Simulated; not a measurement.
**Scatterers in a linear B chain**

Wanted: T(E), conductance and thermopower of the chain with each of a few defects.

Program: an electronic-structure code. Level of theory: DFT LDA, plane waves, PAW; relaxation of a chain's period, in the first sound run; inputs show where later runs differ. Results are calculated unless marked as measured.

**1. The starting structure**

The cell holds 1 atom: 1 B. Its edges and angles: a = 7.500 Å, b = 7.500 Å, c = 1.562 Å, α = 90.0°, β = 90.0°, γ = 90.0°. Vacuum lies along a and b. The structure's axis is c.

**2. The relaxed wire**

Band widths follow the bond lengths, so the chain is relaxed first. The atoms and the third cell vector are free; the box across stays fixed as vacuum. Moments are seeded so that a magnetic state can form if it lies lower. A Fermi-Dirac smearing is set since the result may be a metal. The pressure printed is a third of the stress's trace over the whole box, vacuum included; only the stress along the axis is relaxed.

File input.yaml:

```yaml
crystal:
  lattice:
    - [7.5, 0.0, 0.0]
    - [0.0, 7.5, 0.0]
    - [0.0, 0.0, 1.5624]
  atoms:
    - { symbol: B, position: [0.5, 0.5, 0.0], spin: 0.3 }
magnetization:
  spin_polarized: true
kpoints:
  mp_grid: { grid: [1, 1, 52] }
scf:
  occupations: { method: fermi_dirac, width: 0.05 }
hamiltonian:
  xc: lda
relax:
  cell: { fix: [a, b, alpha, beta, gamma] }
  max_steps: 60
```

On the command line:

```
> dft run input.yaml --threads 4 --pin off --max-ram 8192MiB --backend cpu --events-out ev --progress --plain --runs-dir out
```

Numbers of over 12 decimals in the logs are rounded to 6 here.

Log:

```text
Engine: dft, aarch64-unknown-linux-gnu
Pseudopotentials: kind: paw
Pseudopotential: B, paw, valence charge 3, recommended cutoff 420 eV (normal), B.paw
Functional definition: SPW92
  exchange = slater_x
  correlation = pw_c
Crystal: 1 atoms, lattice volume = 87.885 Å³
Basis set: ecut = 420 eV, 1733 PW (Γ)
Bands: 6, of which v1, the nominal top of the filled ones, is band 2 counted from 1 (1 counted from 0)
Symmetry: 16 space group operations
Space group: P4/mmm (ITA 123), of the structure as read, at distance tolerance 4.4e-5 Å
Magnetic group: BNS 123.339 (UNI 999), of the structure as read, at distance tolerance 4.4e-5 Å
k-points: 27 of 52
Non-local potential: B, projectors of the file, l = 0: 2, l = 1: 2, l = 2: 1
PAW form: soft (Blöchl's): semilocal exchange-correlation on the pseudo side does not see the compensation charge
PAW frozen core: B, regenerated for the run's functional, and the local potential with it (the file was generated under x = pbe(κ = 0.804, μ = 0.219515), c = pbe(β = 0.066725))
PAW one-centre angular grid: B, 110 points (default); XC on 64 Gauss nodes
Initial density: superposition of atomic densities (neutral atoms: chi_scale 0, normalization atom)
Starting moments: Σ|m| = 0.3 μB on 1 of 1 site
Initial wavefunctions: pseudopotential atomic-orbital guess
Functional: x = slater, c = lda
SCF iter   1: F=—  HF=-148.445621 eV  |F-HF|=—  |Δ(HF+E_count)|=         —  Δρ=2.38e-2 (↑1.97e-2 ↓2.38e-2)  dr2=1.68e0  dr2_m=9.08e-3  M=0.121 μB ∫|m|=0.121 μB  β_m=0.30  ethr=3.10e-3  ⟨swp⟩=6.3  Hψ=2928  notcnv=0
preconditioner: auto → none  [insulator: Δε(μ)=0.122 eV  Ē_g=14.109 eV  σ=0.050 eV  W_gap=0.54  n_scr=8 (ndim 8)  ℏωp=6.9 eV  f_vac=0.588  D(μ)=0.60/eV (n_scr^D=4)  ε∞_Penn≈1.2]
SCF iter   2: F=—  HF=-147.931621 eV  |F-HF|=—  |Δ(HF+E_count)|=   5.14e-1  Δρ=1.45e-2 (↑1.16e-2 ↓1.45e-2)  dr2=5.19e-1  dr2_m=6.56e-3  M=0.096 μB ∫|m|=0.096 μB  β_m=0.30  ethr=3.10e-3  ⟨swp⟩=2.1  Hψ=1042  notcnv=0  defer=21
preconditioner: auto → LDOS  [metal: Δε(μ)=0.048 eV  Ē_g=13.295 eV  σ=0.050 eV  W_gap=0.24  n_scr=8 (ndim 8)  ℏωp=6.9 eV  f_vac=0.620  D(μ)=0.76/eV (n_scr^D=8)]
spin=Collinear: LDOS preconditioning applied to the charge; magnetization (m = ρ↑ − ρ↓) channel mixes plain (no charge-response kernel on spin).
SCF iter   3: F=—  HF=-147.721433 eV  |F-HF|=—  |Δ(HF+E_count)|=   2.10e-1  Δρ=4.02e-3 (↑4.02e-3 ↓3.09e-3)  dr2=1.67e-2  dr2_m=4.89e-3  M=0.068 μB ∫|m|=0.068 μB  β_m=0.30  ethr=3.10e-3  ⟨swp⟩=2.9  Hψ=649  notcnv=0  defer=21
SCF iter   4: F=—  HF=-147.720810 eV  |F-HF|=—  |Δ(HF+E_count)|=   6.23e-4  Δρ=2.81e-3 (↑2.81e-3 ↓2.56e-3)  dr2=5.61e-3  dr2_m=3.22e-3  M=0.050 μB ∫|m|=0.050 μB  β_m=0.30  ethr=5.58e-4  ⟨swp⟩=2.1  Hψ=605  notcnv=0  defer=33
SCF iter   5: F=—  HF=-147.721931 eV  |F-HF|=—  |Δ(HF+E_count)|=   1.12e-3  Δρ=1.70e-3 (↑1.70e-3 ↓1.61e-3)  dr2=1.60e-4  dr2_m=2.06e-3  M=0.036 μB ∫|m|=0.036 μB  β_m=0.30  ethr=1.87e-4  ⟨swp⟩=2.0  Hψ=460  notcnv=0  defer=33
SCF iter   6: F=—  HF=-147.723656 eV  |F-HF|=—  |Δ(HF+E_count)|=   1.72e-3  Δρ=1.30e-3 (↑1.30e-3 ↓1.30e-3)  dr2=3.78e-5  dr2_m=1.32e-3  M=0.026 μB ∫|m|=0.026 μB  β_m=0.30  ethr=5.32e-6  ⟨swp⟩=2.3  Hψ=428  notcnv=0  defer=33
SCF iter   7: F=—  HF=-147.724731 eV  |F-HF|=—  |Δ(HF+E_count)|=   1.07e-3  Δρ=1.02e-3 (↑1.01e-3 ↓1.02e-3)  dr2=4.53e-7  dr2_m=8.25e-4  M=0.019 μB ∫|m|=0.019 μB  β_m=0.30  ethr=1.26e-6  ⟨swp⟩=2.8  Hψ=521  notcnv=0  defer=33
SCF iter   8: F=—  HF=-147.725333 eV  |F-HF|=—  |Δ(HF+E_count)|=   6.03e-4  Δρ=7.93e-4 (↑7.93e-4 ↓7.92e-4)  dr2=1.54e-7  dr2_m=5.06e-4  M=0.015 μB ∫|m|=0.015 μB  β_m=0.30  ethr=3.33e-9  ⟨swp⟩=5.2  Hψ=813  notcnv=0
Mixer restart at iter 8: flushing history
spin-set hold released at iteration 8 (site moments contracting): the magnetisation degrees of freedom join the quasi-Newton model from the next iteration; the mixer history was flushed
SCF iter   9: F=—  HF=-147.725706 eV  |F-HF|=—  |Δ(HF+E_count)|=   3.73e-4  Δρ=6.17e-4 (↑6.17e-4 ↓6.16e-4)  dr2=8.42e-8  dr2_m=3.07e-4  M=0.011 μB ∫|m|=0.011 μB  β_m=0.62  ethr=3.33e-9  ⟨swp⟩=4.7  Hψ=775  notcnv=0
SCF iter  10: F=—  HF=-147.726277 eV  |F-HF|=—  |Δ(HF+E_count)|=   5.71e-4  Δρ=3.19e-5 (↑3.19e-5 ↓3.13e-5)  dr2=7.39e-10  dr2_m=8.03e-7  M=0.000 μB ∫|m|=0.000 μB  β_m=0.81  ethr=2.81e-9  ⟨swp⟩=6.2  Hψ=906  notcnv=0
SCF iter  11: F=—  HF=-147.726279 eV  |F-HF|=—  |Δ(HF+E_count)|=   1.29e-6  Δρ=7.92e-6 (↑7.92e-6 ↓7.88e-6)  dr2=3.31e-11  dr2_m=5.03e-8  M=0.000 μB ∫|m|=0.000 μB  β_m=0.91  ethr=2.46e-11  ⟨swp⟩=4.2  Hψ=719  notcnv=0
SCF iter  12: F=—  HF=-147.726279 eV  |F-HF|=—  |Δ(HF+E_count)|=   7.32e-8  Δρ=2.31e-7 (↑2.31e-7 ↓2.08e-7)  dr2=9.42e-13  dr2_m=3.84e-11  M=0.000 μB ∫|m|=0.000 μB  β_m=0.95  ethr=1.10e-12  ⟨swp⟩=3.7  Hψ=684  notcnv=0
SCF iter  13: F=-147.726279 eV  HF=-147.726279 eV  |F-HF|=2.84e-14  |Δ(HF+E_count)|=  1.20e-10  Δρ=1.40e-8 (↑5.89e-9 ↓1.40e-8)  dr2=1.32e-13  dr2_m=7.29e-14  M=0.000 μB ∫|m|=0.000 μB  ethr=1.00e-12  ⟨swp⟩=2.0  Hψ=535  notcnv=0
WARN: the starting moments were not kept: the SCF closed with an absolute magnetisation of 1.2e-7 μB, where they sum to 0.3 μB in size (1 site). That is at most 0.1 of that sum. Measured as dr2_m measures the in/out step, that magnetisation stands 4.3e-15 eV from none, at or under the dr2_threshold of 1.0e-7 eV: it is no larger than a step whose dr2_m would equal this threshold. The system may hold no moment; this SC [...]
SCF 1 converged in 13 iterations: F = -147.726279 eV  dr2 = 1.32e-13
  greatest PAW one-centre occupation: 0.586 electrons in one spin orbital (limit 2), on the B atom at site 0 (counted from 0), in its partial waves of l = 0
relax step   1: F+E_penalty+E_count = -147.72627875 eV  Δ(F+E_penalty+E_count) = +0.000e0 eV  max|allowed force component| = 0.000e0 eV/Å  Δτ_max = 0.0000 Å  P = -0.608 GPa  Ω = 87.885 Å³  fix = [a, b, alpha, beta, gamma]  reactions: a +0.058, b +0.058 GPa  (13 SCF iters, dr2 threshold 1.00e-7 eV, accepted)
Crystal: 1 atoms, lattice volume = 87.058 Å³
Basis set: ecut = 420 eV, 1725 PW (Γ)
Initial density: handed on by an earlier stage of this run
Starting moments: Σ|m| = 0.3 μB on 1 of 1 site; this step starts from the density that it was given
Initial wavefunctions: those handed on with the density
iter 1 solved again at ethr=5.39e-5 eV; its pass at ethr=3.10e-3 eV (dr2=1.62e-3 eV) is discarded
SCF iter   1: F=—  HF=-147.734207 eV  |F-HF|=—  |Δ(HF+E_count)|=         —  Δρ=6.85e-4 (↑6.22e-4 ↓6.85e-4)  dr2=1.81e-3  dr2_m=1.88e-6  M=0.001 μB ∫|m|=0.001 μB  β_m=0.30  ethr=5.39e-5  ⟨swp⟩=1.2  Hψ=3505  notcnv=0
[...]
relax step   2: F+E_penalty+E_count = -147.73336568 eV  Δ(F+E_penalty+E_count) = -7.087e-3 eV  max|allowed force component| = 0.000e0 eV/Å  Δτ_max = 0.0000 Å  P = -0.206 GPa  Ω = 87.058 Å³  energy of the carried Pulay correction = +1.516e-4 eV  fix = [a, b, alpha, beta, gamma]  reactions: a +0.059, b +0.059 GPa  (7 SCF iters, dr2 threshold 1.00e-7 eV, accepted)
Crystal: 1 atoms, lattice volume = 86.556 Å³
iter 1 solved again at ethr=2.04e-5 eV; its pass at ethr=3.10e-3 eV (dr2=6.12e-4 eV) is discarded
SCF iter   1: F=—  HF=-147.734883 eV  |F-HF|=—  |Δ(HF+E_count)|=         —  Δρ=4.30e-4 (↑3.92e-4 ↓4.30e-4)  dr2=7.07e-4  dr2_m=6.88e-7  M=0.000 μB ∫|m|=0.000 μB  β_m=0.30  ethr=2.04e-5  ⟨swp⟩=2.0  Hψ=3397  notcnv=0
preconditioner: auto → none  [insulator: Δε(μ)=0.289 eV  Ē_g=12.701 eV  σ=0.050 eV  W_gap=0.89  n_scr=8 (ndim 8)  ℏωp=6.9 eV  f_vac=0.646  D(μ)=0.30/eV (n_scr^D=0)  ε∞_Penn≈1.3]
SCF iter   2: F=—  HF=-147.734641 eV  |F-HF|=—  |Δ(HF+E_count)|=   2.42e-4  Δρ=2.40e-4 (↑2.12e-4 ↓2.40e-4)  dr2=1.85e-4  dr2_m=3.88e-7  M=0.000 μB ∫|m|=0.000 μB  β_m=0.46  ethr=2.04e-5  ⟨swp⟩=1.6  Hψ=382  notcnv=0
SCF iter   3: F=—  HF=-147.734556 eV  |F-HF|=—  |Δ(HF+E_count)|=   8.50e-5  Δρ=2.96e-5 (↑2.72e-5 ↓2.96e-5)  dr2=9.89e-7  dr2_m=5.75e-8  M=0.000 μB ∫|m|=0.000 μB  β_m=0.68  ethr=6.16e-6  ⟨swp⟩=2.0  Hψ=406  notcnv=0
SCF iter   4: F=—  HF=-147.734557 eV  |F-HF|=—  |Δ(HF+E_count)|=   4.44e-7  Δρ=2.74e-6 (↑2.74e-6 ↓2.51e-6)  dr2=4.05e-9  dr2_m=2.54e-9  M=0.000 μB ∫|m|=0.000 μB  β_m=0.84  ethr=3.33e-9  ⟨swp⟩=4.2  Hψ=766  notcnv=0
iter 5 did not close the SCF: its close was put off for a magnetic moment that had not settled (scf_convergence_deferred on its scf_iter line)
SCF iter   5: F=-147.734557 eV  HF=-147.734557 eV  |F-HF|=2.24e-10  |Δ(HF+E_count)|=   3.55e-9  Δρ=4.67e-7 (↑4.67e-7 ↓4.46e-7)  dr2=1.92e-11  dr2_m=1.56e-10  M=0.000 μB ∫|m|=0.000 μB  β_m=0.92  ethr=1.35e-10  ⟨swp⟩=1.9  Hψ=896  notcnv=0
SCF iter   6: F=-147.734557 eV  HF=-147.734557 eV  |F-HF|=2.56e-12  |Δ(HF+E_count)|=  2.87e-10  Δρ=5.23e-8 (↑4.24e-8 ↓5.23e-8)  dr2=2.82e-13  dr2_m=1.69e-12  M=0.000 μB ∫|m|=0.000 μB  ethr=1.00e-12  ⟨swp⟩=1.0  Hψ=900  notcnv=0
the starting moments were not kept: the SCF closed with an absolute magnetisation of 7.5e-7 μB, where they sum to 0.3 μB in size (1 site). That is at most 0.1 of that sum. Measured as dr2_m measures the in/out step, that magnetisation stands 1.6e-13 eV from none, at or under the dr2_threshold of 1.0e-7 eV: it is no larger than a step whose dr2_m would equal this threshold.
SCF 3 converged in 6 iterations: F = -147.734557 eV  dr2 = 2.82e-13
  greatest PAW one-centre occupation: 0.596 electrons in one spin orbital (limit 2), on the B atom at site 0 (counted from 0), in its partial waves of l = 0
relax step   3: F+E_penalty+E_count = -147.73455693 eV  Δ(F+E_penalty+E_count) = -1.191e-3 eV  max|allowed force component| = 0.000e0 eV/Å  Δτ_max = 0.0000 Å  P = +0.052 GPa  Ω = 86.556 Å³  energy of the carried Pulay correction = +2.442e-4 eV  fix = [a, b, alpha, beta, gamma]  reactions: a +0.059, b +0.059 GPa  (6 SCF iters, dr2 threshold 1.00e-7 eV, accepted)
Initial wavefunctions: pseudopotential atomic-orbital guess (no wavefunctions were taken with the density)
iter 1 solved again at ethr=3.44e-7 eV; its pass at ethr=3.10e-3 eV (dr2=1.03e-5 eV) is discarded
SCF iter   1: F=—  HF=-147.734348 eV  |F-HF|=—  |Δ(HF+E_count)|=         —  Δρ=1.07e-5 (↑1.07e-5 ↓1.07e-5)  dr2=3.81e-8  dr2_m=1.71e-12  M=0.000 μB ∫|m|=0.000 μB  β_m=0.30  ethr=3.44e-7  ⟨swp⟩=3.0  Hψ=3820  notcnv=0
preconditioner: auto → none  [insulator: Δε(μ)=0.291 eV  Ē_g=12.666 eV  σ=0.050 eV  W_gap=0.90  n_scr=8 (ndim 8)  ℏωp=6.9 eV  f_vac=0.649  D(μ)=0.30/eV (n_scr^D=0)  ε∞_Penn≈1.3]
SCF iter   2: F=—  HF=-147.734348 eV  |F-HF|=—  |Δ(HF+E_count)|=   3.83e-7  Δρ=7.53e-6 (↑7.53e-6 ↓7.52e-6)  dr2=1.88e-8  dr2_m=1.00e-12  M=0.000 μB ∫|m|=0.000 μB  β_m=0.65  ethr=1.27e-9  ⟨swp⟩=1.6  Hψ=376  notcnv=0
SCF iter   3: F=—  HF=-147.734348 eV  |F-HF|=—  |Δ(HF+E_count)|=   4.31e-8  Δρ=1.16e-7 (↑1.14e-7 ↓1.16e-7)  dr2=1.59e-11  dr2_m=2.34e-14  M=0.000 μB ∫|m|=0.000 μB  β_m=0.61  ethr=6.27e-10  ⟨swp⟩=1.6  Hψ=356  notcnv=0
SCF iter   4: F=-147.734348 eV  HF=-147.734348 eV  |F-HF|=2.27e-13  |Δ(HF+E_count)|=  1.12e-10  Δρ=6.36e-8 (↑6.11e-8 ↓6.36e-8)  dr2=3.25e-12  dr2_m=1.02e-14  M=0.000 μB ∫|m|=0.000 μB  ethr=1.00e-12  ⟨swp⟩=5.3  Hψ=875  notcnv=0
the starting moments were not kept: the SCF closed with an absolute magnetisation of 5.7e-8 μB, where they sum to 0.3 μB in size (1 site). That is at most 0.1 of that sum. Measured as dr2_m measures the in/out step, that magnetisation stands 9.0e-16 eV from none, at or under the dr2_threshold of 1.0e-11 eV: it is no larger than a step whose dr2_m would equal this threshold.
SCF 4 converged in 4 iterations: F = -147.734348 eV  dr2 = 3.25e-12
relax step   4: F+E_penalty+E_count = -147.73434840 eV  Δ(F+E_penalty+E_count) = +2.085e-4 eV  max|allowed force component| = 0.000e0 eV/Å  Δτ_max = 0.0000 Å  P = +0.048 GPa  Ω = 86.556 Å³  fix = [a, b, alpha, beta, gamma]  reactions: a +0.057, b +0.057 GPa  stress off target by 2.94e-2 GPa on what of the cell is left free  SCF on the basis re-selected at this cell (its energy is not comparable with the rows above)  (4 SCF iters)
basis re-selected at this cell: Δ(F+E_penalty+E_count) = +2.085e-4 eV, ΔP = -0.004 GPa vs the last step (what re-selecting the basis moved, of the pressure what is left beyond the Pulay correction that the steps carried, after the strain that the cell walked since its last selection, with what the two solves' SCF thresholds leave and, on support functions, any second-order correction that the steps lacked; it is no measure of the basis error at this ecutwfc). This SCF's stress stands 2.94e-2 GPa from its target on what of the cell is left free (relax.cell.stress_tol is 5.00e-2 GPa) and its largest allowed force component is 0.00e0 eV/Å (relax.f_tol is 1.00e-2 eV/Å): [rest of the remark cut]
SCF converged after 4 iterations
Magnetization: 0.0000 μB (1.5000 up, 1.5000 down)
Absolute magnetization: 0.0000 μB (∫|ρ↑−ρ↓|, with the PAW one-centre terms)
Spin contamination: 0.0000 ħ² per cell (⟨S²⟩ above its minimum at these occupations)
Per-site moments (μB) at R_I (Å): [(1.1723320064849714e-8, 0.634742)]
Free energy (F): -147.734348 eV
Harris-Foulkes:  -147.734348 eV  (|F-HF|=2.27e-13)
Internal energy: -147.731195 eV  (E = F + TS)
E sigma→0 (E₀):  -147.732772 eV
Entropy (-TS):   -0.003153 eV (-3.153 meV/atom)
Fermi energy:    -4.745825 eV
--- Per-component energies (eV) ---
  E_band       = -25.770652
  E_kinetic    = 44.110222
  E_local      = -188.397533  (includes V_loc(G=0)·N_el)
  E_nonlocal   = 14.161702
  E_hartree    = 71.040293
  E_xc         = -29.279998
  E_vxc        = -34.511179  (∫ρ·V_xc dr)
  E_paw        = -72.672823  (= ΣΔE_a)
  E_vpaw       = -3.214446  (= ΣTr[D̂ρ^β])
  E_aug_tail   = -0.000003  (compensation charges beyond the density's cutoff)
  E_ewald      = 13.261110
  E_core_change = 0.045834  (= ΣΔE_core)
  E_smearing   = -0.003153  (= −TS)
  E_closure    = 0.000000  (closes the sum)
  Σ components = -147.734348   (vs F -147.734348, Δ=0.00e0)
--- Forces (eV/Å), atoms counted from 1 ---
  atom   1  B      0.00000000     0.00000000     0.00000000
  max |Σ_I F_I| component: 5.52e-30 eV/Å
--- Stress (GPa, compression-positive) ---
        0.057495       0.000000       0.000000
        0.000000       0.057495       0.000000
        0.000000       0.000000       0.029351
  P = ⅓ Tr σ = 0.0481 GPa (0.481 kbar)
--- Relaxed structure (3 steps of the walk, 3 accepted, 1 SCFs on fresh bases) ---
  F+E_penalty+E_count = -147.73434840 eV   max|allowed force component| = 0.000e0 eV/Å   (the final SCF, on the basis selected at the relaxed cell)
  cell:  # Å, volume = 86.5557 Å³
    - [7.5, 0.0, 0.0]
    - [0.0, 7.5, 0.0]
    - [0.0, 0.0, 1.538769]
  atoms:
    - { symbol: B, position: [0.5, 0.5, 0.0] }
```

Elapsed: 3 s, on 4 threads of Arm Neoverse V1, shared host; peak memory 0.31 GiB; 9.2 s of CPU time.

Relaxation path:

| step | energy less that of the first step (eV) | largest force component (eV/Å) | pressure (GPa) | volume (Å³) |
| --- | --- | --- | --- | --- |
| 1 | 0.0000 | 0.0000 | -0.61 | 87.89 |
| 2 | -0.0071 | 0.0000 | -0.21 | 87.06 |
| 3 | -0.0083 | 0.0000 | 0.05 | 86.56 |
| 4* | -0.0081 | 0.0000 | 0.05 | 86.56 |

Relaxation steps marked * repeat the geometry before them on a plane-wave basis chosen anew for their cell, so energy and pressure can jump there.

| cell as run | before | after | change |
| --- | --- | --- | --- |
| c (Å) | 1.562 | 1.539 | -1.5 % |

Final coordinates:

```
B
1.0
     7.50000    0.00000    0.00000
     0.00000    7.50000    0.00000
     0.00000    0.00000    1.53877
B
1
Direct
  0.50000 0.50000 0.00000
```

This step gave:

```yaml
energy_at_zero_smearing: -147.7328 eV
cell_length_along_the_wire: 1.539 Å
```

The cell's length comes to 1.539 Å with no moment.

**3. The wire at its relaxed period**

This step: DFT LDA, plane waves, PAW; channels and complex bands of a perfect chain.

At the relaxed period the Bloch states of the perfect chain are found at each energy: those that move forward count the open channels, and those that decay describe how a disturbance dies away inside the wire itself. An energy step of 0.035 eV is under the 0.039 eV that the program asks for its thermal average at 300 K.

input.yaml, the sections that differ from step 2:

```yaml
crystal:
  lattice:
    - [7.5, 0.0, 0.0]
    - [0.0, 7.5, 0.0]
    - [0.0, 0.0, 1.5387688873]
  atoms:
    - { symbol: B, position: [0.5, 0.5, 0.0] }
output:
  transmission:
    e_range: [-2, 2]
    de: 0.035
    kmesh: [1, 1]
    reduced_basis: true
    leads: [[0, 0]]
# kpoints, scf, hamiltonian: as in step 2
# magnetization: removed
# relax: removed
```

Log:

```text
[...]
Crystal: 1 atoms, lattice volume = 86.556 Å³
Basis set: ecut = 420 eV, 1725 PW (Γ)
Bands: 6, of which v1, the nominal top of the filled ones, is band 2 counted from 1 (1 counted from 0)
Symmetry: 16 space group operations
[...]
k-points: 27 of 52
[...]
SCF iter   1: F=—  HF=-147.732359 eV  |F-HF|=—  |Δ(HF+E_count)|=         —  Δρ=3.86e-3  dr2=6.45e-3  ethr=1.77e-3  ⟨swp⟩=5.4  Hψ=1428  notcnv=0
[...]
SCF iter   6: F=-147.734348 eV  HF=-147.734348 eV  |F-HF|=2.37e-11  |Δ(HF+E_count)|=   1.60e-9  Δρ=1.66e-7  dr2=4.32e-11  ethr=1.66e-10  ⟨swp⟩=3.8  Hψ=794  notcnv=0
SCF 1 converged in 6 iterations: F = -147.734348 eV  dr2 = 4.32e-11
[...]
transmission: 2 of 12 steps passed
transmission: 4 of 12 steps passed
[...]
transmission: 12 of 12 steps passed
SCF converged after 6 iterations
Free energy (F): -147.734348 eV
[...]
Internal energy: -147.731195 eV  (E = F + TS)
E sigma→0 (E₀):  -147.732772 eV
Entropy (-TS):   -0.003153 eV (-3.153 meV/atom)
Fermi energy:    -4.745810 eV
[...]
--- Band table (eV; the first three rows and the last of 27) ---
[...]
--- Transmission ---
  basis      : 497 plane waves across, 2 finite elements along
  points     : 1, standing for a mesh of 1 x 1
  filling    : by the input's occupations and mesh, since the crystals that have channels conduct as metals do. If one of these is a semiconductor, that mesh has misplaced its level
  energies   : 115 from -2.000000 to 1.990000 eV about the Fermi level, 0.035000 eV apart; the leads are filled to 0.000000 eV, and channels, transmission and decay are at -0.005000 eV
  crystal 0  : B1, at the sites [0, 0], period 1.5388 Å: whole cells are its period
    offset         : up to 0.0000 Å between an atom of the period and one for which it stands
    filled         : 5.5 meV over the level at which it is neutral
    channels       : 2.000000e0 a spin
    conductance    : 2.7549e14 S/m² at 300 K; may be off by some 0.0 % by where its bands' edges are placed, 0.0 % from the distance to neutral
```

Run time: 3.4 s. Hardware: 4 threads; peak memory 0.33 GiB; 11 s of CPU time.

Numbers from this step:

```yaml
channels_at_the_energy_nearest_the_fermi_level_one_spin: 2
conductance_of_the_lead_as_this_run_defines_it: 2.000 G₀
band_gap: 0 eV
```

Table of open channels of the lead, one spin by energy, zero at the Fermi level:

| energy (eV) | open channels of the lead, one spin |
| --- | --- |
| -0.985 | 0 |
| -0.810 | 2 |
| -0.600 | 2 |
| -0.390 | 2 |
| -0.215 | 2 |
| -0.005 | 2 |
| 0.205 | 2 |
| 0.415 | 2 |
| 0.590 | 2 |
| 0.800 | 2 |
| 1.010 | 2 |
| 1.185 | 2 |
| 1.395 | 2 |
| 1.605 | 2 |
| 1.815 | 2 |

The slowest values at each energy, most degenerate partners merged, listed up to 1.5 1/Å. The Im kz of the slowest decaying states by energy, zero at the Fermi level:

| energy (eV) | decay 1 (Å⁻¹) | decay 2 (Å⁻¹) | decay 3 (Å⁻¹) | decay 4 (Å⁻¹) |
| --- | --- | --- | --- | --- |
| -2.000 | 0.285 | 0.534 | 1.38 | - |
| -1.790 | 0.340 | 0.478 | 1.36 | 1.50 |
| -1.615 | 0.378 | 0.425 | 1.34 | 1.48 |
| -1.405 | 0.351 | 0.417 | 1.32 | 1.47 |
| -1.195 | 0.256 | 0.450 | 1.30 | 1.45 |
| -0.985 | 0.0900 | 0.479 | 1.27 | 1.43 |
| -0.810 | 0.501 | 1.26 | 1.41 | - |
| -0.600 | 0.524 | 1.23 | 1.39 | 1.49 |
| -0.390 | 0.545 | 1.21 | 1.37 | 1.47 |
| -0.215 | 0.561 | 1.19 | 1.35 | 1.46 |
| -0.005 | 0.578 | 1.16 | 1.33 | 1.44 |
| 0.205 | 0.593 | 1.14 | 1.31 | 1.42 |
| 0.415 | 0.607 | 1.11 | 1.29 | 1.40 |
| 0.590 | 0.617 | 1.09 | 1.27 | 1.38 |
| 0.800 | 0.628 | 1.07 | 1.25 | 1.36 |
| 1.010 | 0.638 | 1.04 | 1.23 | 1.34 |
| 1.185 | 0.645 | 1.02 | 1.21 | 1.32 |
| 1.395 | 0.653 | 0.988 | 1.19 | 1.30 |
| 1.605 | 0.660 | 0.958 | 1.17 | 1.28 |
| 1.815 | 0.666 | 0.928 | 1.14 | 1.26 |

By hand: the program gives 2.7549 × 10^14 S/m² over the cell's cross-section of 56.25 Å² = 5.625 × 10^-19 m², so one cell conducts 1.550 × 10^-4 S. Divided by G0 = 2e²/h = 7.748 × 10^-5 S this is 2.00 G0, a resistance of 6.45 kΩ.

At the computed energy nearest the Fermi level there are 2 channels a spin, and the thermal average gives 2.00 G₀.

[end of part 1 of 5]

[Logs are printed without paths, hosts, clocks, repeated set-up lines and the standing remarks that a program may print on its own settings, such as how far it seeks lower states.]

[Hosts, paths, dates, database ids (printed as entryN), source tags and the programs' standing remarks are cut or masked in the printed files.]
